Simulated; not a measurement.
# Simulated STM of Pd(110)-(2x1)-Ag surface alloy

Aim: Tersoff-Hamann images and vacuum spectra of Pd(110)-(2x1)-Ag surface alloy.

Method: plane-wave DFT, PBE, built-in PAW, in the first sound run; inputs show where later runs differ.

## Step 1: The starting structure

The cell holds 10 atoms: 9 Pd and 1 Ag. Cell: a = 3.890 Å, b = 5.501 Å, c = 22.897 Å, α = 90.0°, β = 90.0°, γ = 90.0°. Vacuum lies along c.

As a file:

```cif
data_structure
_symmetry_space_group_name_H-M 'P 1'
_symmetry_Int_Tables_number 1
_cell_length_a 3.8900
_cell_length_b 5.5013
_cell_length_c 22.8973
_cell_angle_alpha 90.000
_cell_angle_beta 90.000
_cell_angle_gamma 90.000
_cell_volume 490.00
loop_
_atom_site_label
_atom_site_type_symbol
_atom_site_fract_x
_atom_site_fract_y
_atom_site_fract_z
_atom_site_occupancy
Pd1 Pd 0.00000 0.00000 0.37122 1
Pd2 Pd 0.00000 0.50000 0.37122 1
Pd3 Pd 0.50000 0.25000 0.43129 1
Pd4 Pd 0.50000 0.75000 0.43129 1
Pd5 Pd 0.00000 0.00000 0.49135 1
Pd6 Pd 0.00000 0.50000 0.49135 1
Pd7 Pd 0.50000 0.25000 0.55142 1
Pd8 Pd 0.50000 0.75000 0.55142 1
Pd9 Pd 0.00000 0.00000 0.61148 1
Ag10 Ag 0.00000 0.50000 0.62878 1
```

## Step 2: Relaxation

The structure is relaxed first, because levels and dipoles at a surface follow the positions of the outer atoms.

Contents of input.yaml:

```yaml
crystal:
  lattice:
    - [3.89, 0.0, 0.0]
    - [0.0, 5.5012907576, 0.0]
    - [0.0, 0.0, 22.8972907576]
  atoms:
    - { symbol: Pd, position: [0.0, 0.0, 0.3712229578] }
    - { symbol: Pd, position: [0.0, 0.5, 0.3712229578] }
    - { symbol: Pd, position: [0.5, 0.25, 0.4312878233] }
    - { symbol: Pd, position: [0.5, 0.75, 0.4312878233] }
    - { symbol: Pd, position: [0.0, 0.0, 0.4913526887] }
    - { symbol: Pd, position: [0.0, 0.5, 0.4913526887] }
    - { symbol: Pd, position: [0.5, 0.25, 0.5514175542] }
    - { symbol: Pd, position: [0.5, 0.75, 0.5514175542] }
    - { symbol: Pd, position: [0.0, 0.0, 0.6114824197] }
    - { symbol: Ag, position: [0.0, 0.5, 0.6287770422] }
kpoints:
  mp_grid: { grid: [7, 5, 1] }
hamiltonian:
  xc: pbe
scf:
  occupations: { method: fermi_dirac, width: 0.1 }
  convergence: { dr2_threshold: 1.0e-08 }
efield:
  axis: 3
  dipole_correction: true
  ramp_position: 0.97
  ramp_width: 0.06
relax:
  f_tol: 0.015
  max_steps: 90
  constraints: [{ sites: [0, 1, 2, 3] }]
output:
  write_potential: true
  write_density: true
  volumetric_format: npy
```

The run is started by

```console
$ dft run input.yaml --threads 4 --pin off --max-ram 6144MiB --backend cpu --events-out ev --progress --plain --runs-dir out
```

Numbers of over 12 decimals in the logs are rounded to 6 here.

The log of the run:

```text
Engine: dft, aarch64-unknown-linux-gnu
Pseudopotentials: kind: paw
Pseudopotential: Pd, paw, valence charge 18, recommended cutoff 420 eV (normal), Pd.paw
Pseudopotential: Ag, paw, valence charge 19, recommended cutoff 420 eV (normal), Ag.paw
Functional definition: PBE
  parameter kappa = 0.804
  parameter beta = 0.066725
  exchange = pbe_x(kappa = kappa, mu = beta*pi^2/3)
  correlation = pbe_c(beta = beta)
Crystal: 10 atoms, lattice volume = 490.003 Å³
Basis set: ecut = 420 eV, 9587 PW (Γ), exchange–correlation on 54×80×320 points (8 copies of the dense FFT grid, shifted against one another)
Bands: 109, of which v1, the nominal top of the filled ones, is band 91 counted from 1 (90 counted from 0)
Symmetry: 4 space group operations
Space group: Pmm2 (ITA 25), of the structure as read, at distance tolerance 7.9e-5 Å
k-points: 12 of 35
Non-local potential: Pd, projectors of the file, l = 0: 2, l = 1: 2, l = 2: 2, l = 3: 1
Non-local potential: Ag, projectors of the file, l = 0: 3, l = 1: 2, l = 2: 2, l = 3: 1
PAW form: soft (Blöchl's): semilocal exchange-correlation on the pseudo side does not see the compensation charge
PAW one-centre angular grid: Pd, 590 points (default); XC on 64 Gauss nodes
PAW one-centre angular grid: Ag, 590 points (default); XC on 64 Gauss nodes
Initial density: superposition of atomic densities (neutral atoms: chi_scale 0, normalization atom), corrected by the library's trained network
Initial wavefunctions: pseudopotential atomic-orbital guess
Functional: x = pbe(κ = 0.804, μ = 0.219515), c = pbe(β = 0.066725)
SCF iter   1: F=—  HF=-70342.551859 eV  |F-HF|=—  |Δ(HF+E_count)|=         —  Δρ=5.14e-3  dr2=5.20e-1  ethr=1.77e-3  p=0.029 e·Å  D=1.09e-2 V/Å  ΔV_dip=-0.25 eV  dr2_dipole=1.66e-2  V_vac-E_F(+/−)=4.35/4.60 eV  ⟨swp⟩=7.3  Hψ=5425  notcnv=0  defer=43
efield: sawtooth ramp at fractional position 0.9700 (set: `efield.ramp_position`, or a place that a band, a saddle search or an elastic batch's reference lends), width 0.0600; the density the first Hamiltonian is built on has a dipole p = 0.029 e·Å; the dipole correction subtracts the counter field D = 1.09e-2 V/Å, which shifts the + side's vacuum level by -0.25 eV against the − side's; the planar-averaged density in the ramp window peaks in size at 2.5e-6 e/Å³
preconditioner: auto → LDOS  [metal: Δε(μ)=0.009 eV  Ē_g=6.547 eV  σ=0.100 eV  W_gap=0.02  n_scr=114 (ndim 8)  ℏωp=16.9 eV  f_vac=0.625  D(μ)=16.85/eV (n_scr^D=136)  β→1.0]
SCF iter   2: F=—  HF=-70342.552823 eV  |F-HF|=—  |Δ(HF+E_count)|=   9.65e-4  Δρ=4.02e-3  dr2=9.92e-2  ethr=2.87e-4  p=0.029 e·Å  D=1.06e-2 V/Å  ΔV_dip=-0.24 eV  dr2_dipole=1.73e-4  V_vac-E_F(+/−)=4.47/4.71 eV  ⟨swp⟩=2.8  Hψ=2142  notcnv=0  defer=82
SCF iter   3: F=—  HF=-70342.537922 eV  |F-HF|=—  |Δ(HF+E_count)|=   1.49e-2  Δρ=1.63e-3  dr2=5.02e-2  ethr=5.48e-5  p=0.026 e·Å  D=9.74e-3 V/Å  ΔV_dip=-0.22 eV  dr2_dipole=7.72e-5  V_vac-E_F(+/−)=4.45/4.67 eV  ⟨swp⟩=2.1  Hψ=1939  notcnv=0  defer=82
SCF iter   4: F=—  HF=-70342.535721 eV  |F-HF|=—  |Δ(HF+E_count)|=   2.20e-3  Δρ=9.56e-4  dr2=1.19e-2  ethr=2.77e-5  p=0.027 e·Å  D=1.02e-2 V/Å  ΔV_dip=-0.23 eV  dr2_dipole=1.60e-4  V_vac-E_F(+/−)=4.46/4.69 eV  ⟨swp⟩=1.7  Hψ=1405  notcnv=0  defer=82
SCF iter   5: F=—  HF=-70342.535453 eV  |F-HF|=—  |Δ(HF+E_count)|=   2.69e-4  Δρ=3.37e-4  dr2=1.17e-3  ethr=6.56e-6  p=0.029 e·Å  D=1.06e-2 V/Å  ΔV_dip=-0.24 eV  dr2_dipole=6.22e-5  V_vac-E_F(+/−)=4.46/4.70 eV  ⟨swp⟩=1.8  Hψ=1497  notcnv=0  defer=82
SCF iter   6: F=—  HF=-70342.535455 eV  |F-HF|=—  |Δ(HF+E_count)|=   2.76e-6  Δρ=9.75e-5  dr2=1.17e-4  ethr=6.45e-7  p=0.029 e·Å  D=1.05e-2 V/Å  ΔV_dip=-0.24 eV  dr2_dipole=1.82e-5  V_vac-E_F(+/−)=4.46/4.70 eV  ⟨swp⟩=1.8  Hψ=1588  notcnv=0  defer=82
SCF iter   7: F=—  HF=-70342.535463 eV  |F-HF|=—  |Δ(HF+E_count)|=   7.73e-6  Δρ=4.77e-5  dr2=2.04e-5  ethr=6.49e-8  p=0.029 e·Å  D=1.06e-2 V/Å  ΔV_dip=-0.24 eV  dr2_dipole=2.45e-7  V_vac-E_F(+/−)=4.46/4.70 eV  ⟨swp⟩=1.6  Hψ=1519  notcnv=0  defer=82
SCF iter   8: F=—  HF=-70342.535541 eV  |F-HF|=—  |Δ(HF+E_count)|=   7.76e-5  Δρ=1.94e-5  dr2=3.80e-6  ethr=1.13e-8  p=0.029 e·Å  D=1.05e-2 V/Å  ΔV_dip=-0.24 eV  dr2_dipole=8.94e-8  V_vac-E_F(+/−)=4.46/4.70 eV  ⟨swp⟩=1.8  Hψ=1446  notcnv=0  defer=82
SCF iter   9: F=—  HF=-70342.535036 eV  |F-HF|=—  |Δ(HF+E_count)|=   5.04e-4  Δρ=6.55e-6  dr2=3.92e-7  ethr=2.10e-9  p=0.029 e·Å  D=1.05e-2 V/Å  ΔV_dip=-0.24 eV  dr2_dipole=3.24e-8  V_vac-E_F(+/−)=4.46/4.70 eV  ⟨swp⟩=1.9  Hψ=1695  notcnv=0  defer=79
SCF iter  10: F=—  HF=-70342.535037 eV  |F-HF|=—  |Δ(HF+E_count)|=   3.31e-7  Δρ=2.49e-6  dr2=6.95e-8  ethr=2.16e-10  p=0.029 e·Å  D=1.05e-2 V/Å  ΔV_dip=-0.24 eV  dr2_dipole=5.85e-9  V_vac-E_F(+/−)=4.46/4.70 eV  ⟨swp⟩=2.1  Hψ=1930  notcnv=0  defer=79
SCF iter  11: F=—  HF=-70342.535037 eV  |F-HF|=—  |Δ(HF+E_count)|=   9.72e-8  Δρ=1.26e-6  dr2=1.63e-8  ethr=3.84e-11  p=0.029 e·Å  D=1.05e-2 V/Å  ΔV_dip=-0.24 eV  dr2_dipole=1.57e-9  V_vac-E_F(+/−)=4.46/4.70 eV  ⟨swp⟩=2.0  Hψ=1557  notcnv=0  defer=79
SCF iter  12: F=-70342.535037 eV  HF=-70342.535037 eV  |F-HF|=4.96e-9  |Δ(HF+E_count)|=   3.07e-8  Δρ=4.93e-7  dr2=2.58e-9  ethr=5.52e-12  p=0.029 e·Å  D=1.05e-2 V/Å  ΔV_dip=-0.24 eV  dr2_dipole=1.08e-10  V_vac-E_F(+/−)=4.46/4.70 eV  ⟨swp⟩=8.5  Hψ=7687  notcnv=0
SCF 1 converged in 12 iterations: F = -70342.535037 eV  dr2 = 2.58e-9
  greatest PAW one-centre occupation: 1.000 electrons in one spin orbital (limit 2), on the Ag atom at site 9 (counted from 0), in its partial waves of l = 0
relax step   1: F+E_penalty+E_count = -70342.53503674 eV  Δ(F+E_penalty+E_count) = +0.000e0 eV  max|allowed force component| = 7.888e-1 eV/Å  Δτ_max = 0.0000 Å  (12 SCF iters, accepted)
Initial density: handed on by an earlier stage of this run
Initial wavefunctions: those handed on with the density
iter 1 solved again at ethr=2.70e-4 eV; its pass at ethr=3.10e-3 eV (dr2=4.89e-1 eV) is discarded
SCF iter   1: F=—  HF=-70342.751456 eV  |F-HF|=—  |Δ(HF+E_count)|=         —  Δρ=8.36e-3  dr2=4.82e-1  ethr=2.70e-4  p=0.029 e·Å  D=1.05e-2 V/Å  ΔV_dip=-0.24 eV  dr2_dipole=5.74e-2  V_vac-E_F(+/−)=4.48/4.72 eV  ⟨swp⟩=1.3  Hψ=5144  notcnv=0  defer=72
[...]
SCF iter   7: F=—  HF=-70342.701214 eV  |F-HF|=—  |Δ(HF+E_count)|=   4.72e-4  Δρ=9.78e-6  dr2=1.55e-6  ethr=4.72e-9  p=0.024 e·Å  D=8.76e-3 V/Å  ΔV_dip=-0.20 eV  dr2_dipole=1.60e-7  V_vac-E_F(+/−)=4.53/4.73 eV  ⟨swp⟩=2.0  Hψ=1654  notcnv=0  defer=83
SCF iter   8: F=—  HF=-70342.701215 eV  |F-HF|=—  |Δ(HF+E_count)|=   6.07e-7  Δρ=3.75e-6  dr2=2.14e-7  ethr=8.56e-10  p=0.024 e·Å  D=8.76e-3 V/Å  ΔV_dip=-0.20 eV  dr2_dipole=5.11e-8  V_vac-E_F(+/−)=4.53/4.73 eV  ⟨swp⟩=1.8  Hψ=1573  notcnv=0  defer=83
SCF iter   9: F=—  HF=-70342.701215 eV  |F-HF|=—  |Δ(HF+E_count)|=   1.16e-7  Δρ=1.46e-6  dr2=3.30e-8  ethr=1.18e-10  p=0.024 e·Å  D=8.76e-3 V/Å  ΔV_dip=-0.20 eV  dr2_dipole=5.68e-9  V_vac-E_F(+/−)=4.53/4.73 eV  ⟨swp⟩=2.2  Hψ=1669  notcnv=0  defer=83
SCF iter  10: F=-70342.701215 eV  HF=-70342.701215 eV  |F-HF|=1.54e-8  |Δ(HF+E_count)|=   4.42e-8  Δρ=6.27e-7  dr2=3.06e-9  ethr=5.52e-12  p=0.024 e·Å  D=8.76e-3 V/Å  ΔV_dip=-0.20 eV  dr2_dipole=8.82e-11  V_vac-E_F(+/−)=4.53/4.73 eV  ⟨swp⟩=8.6  Hψ=7780  notcnv=0
SCF 3 converged in 10 iterations: F = -70342.701215 eV  dr2 = 3.06e-9
relax step   3: F+E_penalty+E_count = -70342.70121503 eV  Δ(F+E_penalty+E_count) = -1.675e-2 eV  max|allowed force component| = 3.852e-2 eV/Å  Δτ_max = 0.0574 Å  (10 SCF iters, accepted)
SCF iter   1: F=—  HF=-70342.701923 eV  |F-HF|=—  |Δ(HF+E_count)|=         —  Δρ=1.85e-4  dr2=1.52e-4  ethr=2.74e-6  p=0.024 e·Å  D=8.76e-3 V/Å  ΔV_dip=-0.20 eV  dr2_dipole=2.00e-6  V_vac-E_F(+/−)=4.53/4.73 eV  ⟨swp⟩=2.9  Hψ=2403  notcnv=0  defer=83
efield: sawtooth ramp at fractional position 0.9700 (set: `efield.ramp_position`, or a place that a band, a saddle search or an elastic batch's reference lends), width 0.0600; the density the first Hamiltonian is built on has a dipole p = 0.024 e·Å; the dipole correction subtracts the counter field D = 8.76e-3 V/Å, which shifts the + side's vacuum level by -0.20 eV against the − side's; the planar-averaged density in the ramp window peaks in size at 2.4e-6 e/Å³
preconditioner: auto → LDOS  [metal: Δε(μ)=0.001 eV  Ē_g=6.646 eV  σ=0.100 eV  W_gap=0.00  n_scr=114 (ndim 8)  ℏωp=16.9 eV  f_vac=0.628  D(μ)=16.92/eV (n_scr^D=136)  β→1.0]
SCF iter   2: F=—  HF=-70342.701889 eV  |F-HF|=—  |Δ(HF+E_count)|=   3.38e-5  Δρ=1.42e-4  dr2=1.73e-4  ethr=8.40e-8  p=0.023 e·Å  D=8.49e-3 V/Å  ΔV_dip=-0.19 eV  dr2_dipole=1.33e-5  V_vac-E_F(+/−)=4.54/4.73 eV  ⟨swp⟩=3.0  Hψ=2989  notcnv=0  defer=83
SCF iter   3: F=—  HF=-70342.701848 eV  |F-HF|=—  |Δ(HF+E_count)|=   4.04e-5  Δρ=4.08e-5  dr2=1.32e-5  ethr=8.40e-8  p=0.024 e·Å  D=8.73e-3 V/Å  ΔV_dip=-0.20 eV  dr2_dipole=6.97e-7  V_vac-E_F(+/−)=4.53/4.73 eV  ⟨swp⟩=2.0  Hψ=2314  notcnv=0  defer=83
SCF iter   4: F=—  HF=-70342.701448 eV  |F-HF|=—  |Δ(HF+E_count)|=   4.00e-4  Δρ=1.54e-5  dr2=1.90e-6  ethr=7.28e-9  p=0.023 e·Å  D=8.66e-3 V/Å  ΔV_dip=-0.20 eV  dr2_dipole=4.43e-9  V_vac-E_F(+/−)=4.53/4.73 eV  ⟨swp⟩=2.0  Hψ=2211  notcnv=0  defer=83
SCF iter   5: F=—  HF=-70342.701448 eV  |F-HF|=—  |Δ(HF+E_count)|=   2.00e-7  Δρ=4.98e-6  dr2=2.48e-7  ethr=1.05e-9  p=0.023 e·Å  D=8.66e-3 V/Å  ΔV_dip=-0.20 eV  dr2_dipole=1.32e-10  V_vac-E_F(+/−)=4.53/4.73 eV  ⟨swp⟩=2.1  Hψ=1848  notcnv=0  defer=83
SCF iter   6: F=—  HF=-70342.701448 eV  |F-HF|=—  |Δ(HF+E_count)|=   1.28e-7  Δρ=3.13e-6  dr2=9.02e-8  ethr=1.37e-10  p=0.023 e·Å  D=8.66e-3 V/Å  ΔV_dip=-0.20 eV  dr2_dipole=1.37e-9  V_vac-E_F(+/−)=4.53/4.73 eV  ⟨swp⟩=2.2  Hψ=1809  notcnv=0  defer=83
SCF iter   7: F=—  HF=-70342.701448 eV  |F-HF|=—  |Δ(HF+E_count)|=   5.89e-8  Δρ=1.06e-6  dr2=1.05e-8  ethr=4.98e-11  p=0.023 e·Å  D=8.66e-3 V/Å  ΔV_dip=-0.20 eV  dr2_dipole=1.74e-10  V_vac-E_F(+/−)=4.53/4.73 eV  ⟨swp⟩=2.5  Hψ=1762  notcnv=0  defer=83
SCF iter   8: F=-70342.701448 eV  HF=-70342.701448 eV  |F-HF|=7.57e-9  |Δ(HF+E_count)|=   1.97e-8  Δρ=4.00e-7  dr2=1.73e-9  ethr=5.52e-12  p=0.023 e·Å  D=8.66e-3 V/Å  ΔV_dip=-0.20 eV  dr2_dipole=4.77e-11  V_vac-E_F(+/−)=4.53/4.73 eV  ⟨swp⟩=8.1  Hψ=7422  notcnv=0
SCF 4 converged in 8 iterations: F = -70342.701448 eV  dr2 = 1.73e-9
relax step   4: F+E_penalty+E_count = -70342.70144817 eV  Δ(F+E_penalty+E_count) = -2.331e-4 eV  max|allowed force component| = 3.084e-3 eV/Å  Δτ_max = 0.0106 Å  (8 SCF iters, accepted)
NSCF: frozen V_eff on 12 k-points
the band table was solved once a step of the walk had ended and its energy, with any forces and stress, was formed, with the checks that follow a solve (7008 applications of the Hamiltonian). They found nothing against the state; the energy, forces and stress were not computed again (output.eigenvalues in the input reference)
SCF converged after 8 iterations
Free energy (F): -70342.701448 eV
Harris-Foulkes:  -70342.701448 eV  (|F-HF|=7.57e-9)
Internal energy: -70342.153709 eV  (E = F + TS)
E sigma→0 (E₀):  -70342.427579 eV
Entropy (-TS):   -0.547739 eV (-54.774 meV/atom)
Fermi energy:    2.718119 eV
Dipole field:    D = 0.008665 V/Å  (p = 0.023464 e·Å, saw-weighted, corrected)
Work function:   Φ+ = 4.5319 eV   Φ− = 4.7303 eV
Levels:          The Fermi level and band energies are counted from a zero that moves with the ramp; work functions are not
--- Per-component energies (eV) ---
  E_band       = -4434.935506
  E_kinetic    = 5148.843201
  E_local      = -272565.608927  (includes V_loc(G=0)·N_el)
  E_nonlocal   = 2040.767916
  E_hartree    = 133226.969457
  E_xc         = -1695.553449
  E_vxc        = -2128.945917  (∫ρ·V_xc dr)
  E_paw        = -37659.001878  (= ΣΔE_a)
  E_vpaw       = -3384.126359  (= ΣTr[D̂ρ^β])
  E_aug_tail   = 0.002286  (compensation charges beyond the density's cutoff)
  E_efield     = 0.000102  (sawtooth field / dipole correction)
  E_vefield    = 0.189902  (∫n·V_field dr)
  E_ewald      = 101161.427582
  E_smearing   = -0.547739  (= −TS)
  E_closure    = -0.000000  (closes the sum)
  Σ components = -70342.701448   (vs F -70342.701448, Δ=0.00e0)
--- Forces (eV/Å), atoms counted from 1 ---
  atom   1  Pd     0.00000000     0.00000000     0.28116354
  atom   2  Pd     0.00000000     0.00000000     0.26229055
  atom   3  Pd     0.00000000     0.09367149    -0.27321684
  atom   4  Pd     0.00000000    -0.09367149    -0.27321684
  atom   5  Pd     0.00000000     0.00000000    -0.00230518
  atom   6  Pd     0.00000000     0.00000000     0.00207991
  atom   7  Pd     0.00000000    -0.00189628    -0.00017399
  atom   8  Pd     0.00000000     0.00189628    -0.00017399
  atom   9  Pd     0.00000000     0.00000000     0.00308424
  atom  10  Ag     0.00000000     0.00000000     0.00045728
  max |Σ_I F_I| component: 1.13e-5 eV/Å
--- Band table (eV; the first three rows and the last of 12) ---
  k-point 0: bands = [... 87 lower, 2.5114, 2.7189, 2.7549, 2.8601, 2.8864, 3.0058, 4.7673, 5.2079, ... 14 higher]
  k-point 1: bands = [... 87 lower, 2.4933, 2.6498, 2.7010, 2.8166, 2.9640, 3.0113, 3.3691, 3.5950, ... 14 higher]
  k-point 2: bands = [... 87 lower, 2.2773, 2.3543, 2.4137, 2.6086, 2.7466, 2.8504, 2.9917, 3.4087, ... 14 higher]
  k-point 11: bands = [... 87 lower, 2.2050, 2.2370, 2.4438, 2.6411, 3.1157, 3.8834, 3.9252, 4.7359, ... 14 higher]
--- Relaxed structure (4 steps of the walk, 4 accepted, 0 SCFs on fresh bases) ---
  F+E_penalty+E_count = -70342.70144817 eV   max|allowed force component| = 3.084e-3 eV/Å
  atoms:
    - { symbol: Pd, position: [0.0, 0.0, 0.3712229578] }
    - { symbol: Pd, position: [0.0, 0.5, 0.3712229578] }
    - { symbol: Pd, position: [0.5, 0.25, 0.4312878233] }
    - { symbol: Pd, position: [0.5, 0.75, 0.4312878233] }
    - { symbol: Pd, position: [0.0, 0.0, 0.492378] }
    - { symbol: Pd, position: [0.0, 0.5, 0.494548] }
    - { symbol: Pd, position: [0.5, 0.250393, 0.556653] }
    - { symbol: Pd, position: [0.5, 0.749607, 0.556653] }
    - { symbol: Pd, position: [0.0, 0.0, 0.612617] }
    - { symbol: Ag, position: [0.0, 0.5, 0.622221] }
```

Wall time 79 s (4 threads of Arm Neoverse V2, shared host); peak memory 1.5 GiB.

Relaxation path:

```
step  energy less that of the first step (eV)  largest force component (eV/Å)
   1                                   0.0000                          0.7888
   2                                  -0.1494                          0.3226
   3                                  -0.1662                          0.0385
   4                                  -0.1664                          0.0031
```

The run keeps the 4 symmetry operations that it works with, so distortions that break them were not tested.

The atoms that moved most (Å):

```
atom     dx      dy      dz  length
Ag10  0.000   0.000  -0.150   0.150
 Pd8  0.000  -0.002   0.120   0.120
 Pd7  0.000   0.002   0.120   0.120
 Pd6  0.000   0.000   0.073   0.073
 Pd9  0.000   0.000   0.026   0.026
 Pd5  0.000   0.000   0.023   0.023
```

This step gave:

- energy at zero smearing: -70342.4276 eV
- work function, upper face: 4.532 eV
- work function, lower face: 4.730 eV
- dipole along the normal: 0.02346 e·Å
- step between the vacuum levels: -0.1984 eV

The relaxation took 4 steps and lowered the energy by 0.17 eV; the largest force on the free atoms ends at 0.0031 eV/Å.

The work function of the upper face is 4.53 eV.

(Part 1 of 3 ends here.)

[Logs are printed without paths, hosts, clocks, repeated set-up lines and the standing remarks that a program may print on its own settings, such as how far it seeks lower states.]

[Hosts, paths, dates, database ids (printed as entryN), source tags and the programs' standing remarks are cut or masked in the printed files.]
